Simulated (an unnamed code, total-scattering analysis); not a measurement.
**Reading the total scattering of a disordered sample**

The sample: aqueous ZnCl2 (30 H2O, 2 Zn2+ and 4 Cl-; O 31.2, H 62.5, Zn 2.1, Cl 4.2 atom %) at 330 K, fixed volume (mean pressure -1.0 GPa), ρ₀ = 0.0946 Å⁻³. The data come from ab initio molecular dynamics with the unnamed code (LDA, plane waves, PAW default files, Langevin thermostat, no spin, fixed volume, H with the mass of D). The average runs over 0.74 ps of 96 atoms, so shells between rare elements are rough. Mean temperature 347 K, largest m.s.d. 1.41 Å², energy drift -10 meV an atom (last third less first), Langevin friction 10 ps⁻¹; the first quarter of the run is discarded. Start: last frame of a classical run of this cell at the same density and temperature. So short a stretch relaxes bonds and nearest shells but still remembers its start. It is a liquid as far as so short a run tells. LDA overbinds hydrogen bonds, so O–O contacts come out short and the liquid too structured. The potential energy falls by 10 meV an atom from the first to the last third of the average, so the sample is relaxing or ordering and this is no equilibrium average.

S(Q) is the Faber–Ziman total, Σ ci cj fi fj (Sij − 1)/⟨f⟩² + 1. Below 4 Å⁻¹ the partials are summed on the cell's own reciprocal vectors (from 0.62 Å⁻¹) and folded with a Gaussian of σ = 0.14 Å⁻¹; above it they are transforms of g(r) out to 6.8 Å, tapered over the last 40 %. The fold lowers sharp peaks, and with so few vectors their positions are good to about 0.1 Å⁻¹. X-rays take neutral-atom form factors, neutrons coherent lengths (O 5.8037, H 6.6681, Zn 5.68, Cl 9.5792 fm). Hydrogen is taken as deuterium. G(r) = 4πrρ₀[g(r) − 1] carries the resolution of a Lorch-windowed transform up to 20 Å⁻¹. The patterns are simulated, not measured. LDA overbinds hydrogen bonds, so O–O contacts come out short and the liquid too structured. The potential energy falls by 10 meV an atom from the first to the last third of the average, so the sample is relaxing or ordering and this is no equilibrium average. The cell is small: beyond half the box only the part of each shell inside it is counted, and low-Q values rest on few vectors.

| Q (Å⁻¹) | X-ray | neutron |
| --- | --- | --- |
| 0.6 | -0.26 | 0.34 |
| 0.9 | 0.28 | 0.55 |
| 1.2 | 0.02 | 0.53 |
| 1.5 | 0.15 | 0.87 |
| 1.8 | 0.92 | 1.68 |
| 2.1 | 0.74 | 1.48 |
| 2.4 | 0.76 | 1.22 |
| 2.7 | 1.07 | 0.96 |
| 3.0 | 1.14 | 0.81 |
| 3.3 | 1.33 | 0.78 |
| 3.6 | 1.05 | 0.87 |
| 3.9 | 1.05 | 0.95 |
| 4.2 | 1.09 | 0.94 |
| 4.5 | 1.06 | 0.89 |
| 4.8 | 0.96 | 0.84 |
| 5.1 | 0.83 | 0.81 |
| 5.4 | 0.71 | 0.81 |
| 5.7 | 0.72 | 0.86 |
| 6.0 | 0.92 | 0.94 |
| 6.3 | 1.14 | 1.01 |
| 6.6 | 1.21 | 1.05 |
| 6.9 | 1.19 | 1.06 |
| 7.2 | 1.13 | 1.07 |
| 7.5 | 1.00 | 1.07 |
| 7.8 | 0.88 | 1.10 |
| 8.1 | 0.90 | 1.15 |
| 8.4 | 0.99 | 1.17 |
| 8.7 | 0.97 | 1.14 |
| 9.0 | 0.92 | 1.08 |
| 9.3 | 0.98 | 1.03 |
| 9.6 | 1.06 | 0.99 |
| 9.9 | 1.08 | 0.95 |
| 10.2 | 1.06 | 0.91 |
| 10.5 | 1.06 | 0.88 |
| 10.8 | 1.02 | 0.86 |
| 11.1 | 0.94 | 0.87 |
| 11.4 | 0.91 | 0.89 |
| 11.7 | 0.94 | 0.93 |
| 12.0 | 0.97 | 0.97 |

G(r):

```csv
r (Å),X-ray,neutron
0.6,-0.43,-0.72
0.7,-0.45,-0.97
0.8,-0.42,-0.16
0.9,-0.41,1.76
1.0,-0.48,2.86
1.1,-0.63,1.74
1.2,-0.86,-0.44
1.3,-1.14,-1.52
1.4,-1.38,-1.05
1.5,-1.57,-0.16
1.6,-1.83,0.27
1.7,-1.92,0.03
1.8,-1.17,-0.57
1.9,0.43,-0.85
2.0,1.79,-0.62
2.1,1.89,-0.36
2.2,0.84,-0.41
2.3,-0.32,-0.63
2.4,-0.85,-0.83
2.5,-0.75,-0.95
2.6,-0.44,-0.95
2.7,-0.32,-0.90
2.8,-0.28,-0.77
2.9,0.14,-0.44
3.0,0.86,0.06
3.1,1.13,0.47
3.2,0.65,0.62
3.3,-0.02,0.60
3.4,-0.45,0.50
3.5,-0.67,0.41
3.6,-0.73,0.41
3.7,-0.49,0.46
3.8,-0.03,0.51
3.9,0.37,0.53
4.0,0.48,0.47
4.1,0.38,0.36
4.2,0.28,0.24
4.3,0.29,0.15
4.4,0.37,0.09
4.5,0.39,0.07
4.6,0.33,0.07
4.7,0.27,0.05
4.8,0.16,-0.02
4.9,-0.11,-0.09
5.0,-0.42,-0.14
5.1,-0.49,-0.15
5.2,-0.16,-0.13
5.3,0.29,-0.09
5.4,0.37,-0.08
5.5,-0.11,-0.13
5.6,-0.89,-0.23
5.7,-1.45,-0.31
5.8,-1.29,-0.32
5.9,-0.43,-0.29
6.0,0.67,-0.23
```

**Question.** Which pairs make the maxima of G(r) below 4.5 Å, and what can the data say of the number of neighbours?

Each pair enters with the weight ci cj fi fj (2 − δij)/⟨f⟩², taking f = Z for X-rays at Q = 0: H–H 0.02 / 0.41; O–H 0.16 / 0.36; O–O 0.31 / 0.08; O–Cl 0.18 / 0.03; O–Zn 0.16 / 0.01; H–Cl 0.04 / 0.08; Zn–Cl 0.04 / 0.00; H–Zn 0.04 / 0.02 (X-ray / neutron).

| radiation | maximum (Å) | G (Å⁻²) | pairs that make it (share of the curvature of G, each pair at the same resolution) |
| --- | --- | --- | --- |
| X-ray | 2.06 | 2.04 | O–Zn 99 % |
| X-ray | 3.08 | 1.14 | O–Cl 73 %, Zn–Cl 23 % |
| X-ray | 3.99 | 0.48 | O–Zn 82 % |
| neutron | 1.00 | 2.91 | O–H 100 % |
| neutron | 1.61 | 0.29 | H–H 86 %, O–H 14 % |
| neutron | 2.13 | -0.34 | H–H 60 %, H–Cl 30 % |
| neutron | 3.23 | 0.63 | O–H 88 %, O–Cl 12 % |

The first neutron peak is mostly one pair, so its area estimates the neighbours: ∫ r [G + 4πρ₀r] dr from 0.55 to 1.28 Å is 1.16, and times c(H)/weight = 0.625/0.358 gives 2.0 H around each O; the count from the coordinates is 2.00.

From the coordinates:

| pair | first peak (Å) | g there | first minimum (Å) | g there | neighbours | kind |
| --- | --- | --- | --- | --- | --- | --- |
| O–H | 1.00 | 26.0 | 1.28 | 0.10 | 2.0 H per O, 1.0 O per H | within molecules |
| H–H | 1.61 | 3.0 | 1.84 | 0.47 | 1.0 | within molecules |
| O–Zn | 1.97 | 10.3 | 2.96 | 0.03 | 0.3 Zn per O, 4.4 O per Zn | between molecules |
| H–Cl | 2.08 | 2.6 | 2.80 | 0.23 | 0.3 Cl per H, 4.1 H per Cl | between molecules |
| O–O | 2.67 | 3.0 | 3.30 | 0.66 | 3.9 | between molecules |
| O–Cl | 3.08 | 3.4 | 3.70 | 0.89 | 0.8 Cl per O, 6.3 O per Cl | between molecules |

Distances within molecules give the sharpest pair functions, and with hydrogen they rule the neutron S(Q) at high Q: O–H 1.00 Å and H–H 1.61 Å (first peaks only). Between molecules or ions, shells with a clear end include O–Zn at 1.97 Å (0.3 Zn per O, 4.4 O per Zn). Zn holds 4.4 O and 0.6 Cl in its first shell, 5.0 in all; contact pairs exchange slowly and may come from the start. On the last frame 98 % of the H on O, N or F point at an acceptor of another molecule or at an anion within hydrogen-bond range (2.35 Å to O, N, F; 2.85 Å to Cl, Br, I).

The run (unnamed code, dynamics of 984 steps, LDA, ZnH30Cl2O15, 96 atoms, k-mesh 1×1×1, cutoff 420 eV) took 54 min on 4 threads of Arm Neoverse V2, shared host.

[Logs are printed without paths, hosts, clocks, repeated set-up lines and the standing remarks that a program may print on its own settings, such as how far it seeks lower states.]
